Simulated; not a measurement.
Records of electronic-structure calculations.

## Photoemission of the MXene Ta2N1

The cell holds 12 atoms: 8 Ta and 4 N. Its edges and angles: a = 6.139 Å, b = 6.139 Å, c = 17.400 Å, α = 90.0°, β = 90.0°, γ = 120.0°. It derives from Ta2N1. How the cell was made: MXene sheet; termination: bare; lattice typed at the start.; then relaxed. Regions: L1, 4 atoms (4 Ta); L2, 4 atoms (4 N); L3, 4 atoms (4 Ta). Vacuum lies along c.

```xyz
12
Lattice="6.1393 0.0000 0.0000 -3.0696 5.3167 0.0000 0.0000 0.0000 17.4000" Properties=species:S:1:pos:R:3
Ta    0.0000    3.5445    9.8519
Ta    1.5348    0.8861    9.8519
Ta    3.0696    3.5445    9.8519
Ta    4.6044    0.8861    9.8519
N     0.0000    1.7722    8.7000
N    -1.5348    4.4306    8.7000
N     3.0696    1.7722    8.7000
N     1.5348    4.4306    8.7000
Ta    0.0000    0.0000    7.5481
Ta   -1.5348    2.6584    7.5481
Ta    3.0696    0.0000    7.5481
Ta    1.5348    2.6584    7.5481
```

| Quantity | Value |
| --- | --- |
| method | DFT, PBEsol, plane-wave PAW, default files, scalar-relativistic |
| program | unnamed code |
| settings of one run | cutoff 420 eV, 6×6×1 k-mesh, Fermi-Dirac occupations, smearing width 0.05 eV, collinear spin, photon energies (21.2, 60, 1253.6, 1486.7, 9251.7) eV, gaussian fwhm 0.3 eV, lorentzian fwhm at zero 0.1 eV, lorentzian slope 0.03 eV per eV, sample temperature 77 K, light unpolarised, analyser angle 60 deg from the beam (unpolarised) or the polarisation (linear), emission gaussian fwhm 0.2 eV, DOS method Gaussian, spectral half width 0.2 eV, supercell matrix ([2, 0, 0], [0, 2, 0], [0, 0, 1]), primitive lattice ([3.069627, 0.0, 0.0], [-1.534813, 2.658375, 0.0], [0.0, 0.0, 17.4]) Å, paw, PAW set soft 2, starting moments 0.6 -0.6 0.6 -0.6 0 0 0 0 0.6 -0.6 0.6 -0.6 μB |
| cost | 3 runs, 6.8 min in all on 4 threads of Arm Neoverse V2, shared host (the runs of this entry) |
| notes | In doubt: the core-hole state may not be the lowest (in some of the runs), which bears on core levels. The program’s warnings: seeded moment not kept and xc potential rough in thin density. Spin–orbit coupling is left out, which matters for the heavy atoms here. |
| work function | 4.89 eV |
| Ta 5d centre of the filled part above −10 eV, from the plotted curve, layer 1 | -3.05 eV |
| Ta 5d centre of the filled part above −10 eV, from the plotted curve, layer 3 | -3.05 eV |

The Fermi level of the MXene Ta2N1 lies 4.89 eV below the vacuum. At 21.2 eV the valence spectrum has its highest listed peaks within 10.8 eV at 0.8 eV (Ta 5d), 2.4 eV (Ta 5d), 3.0 eV (Ta 5d), 6.8 eV (N 2p) and 8.2 eV (N 2p).

[Logs are printed without paths, hosts, clocks, repeated set-up lines and the standing remarks that a program may print on its own settings, such as how far it seeks lower states.]

[Hosts, paths, dates, database ids (printed as entryN), source tags and the programs' standing remarks are cut or masked in the printed files.]

[Maps of the electrostatic potential energy from the program leave out the sawtooth potential of an applied field or a dipole correction, so their vacuum need not be flat; work functions include it.]
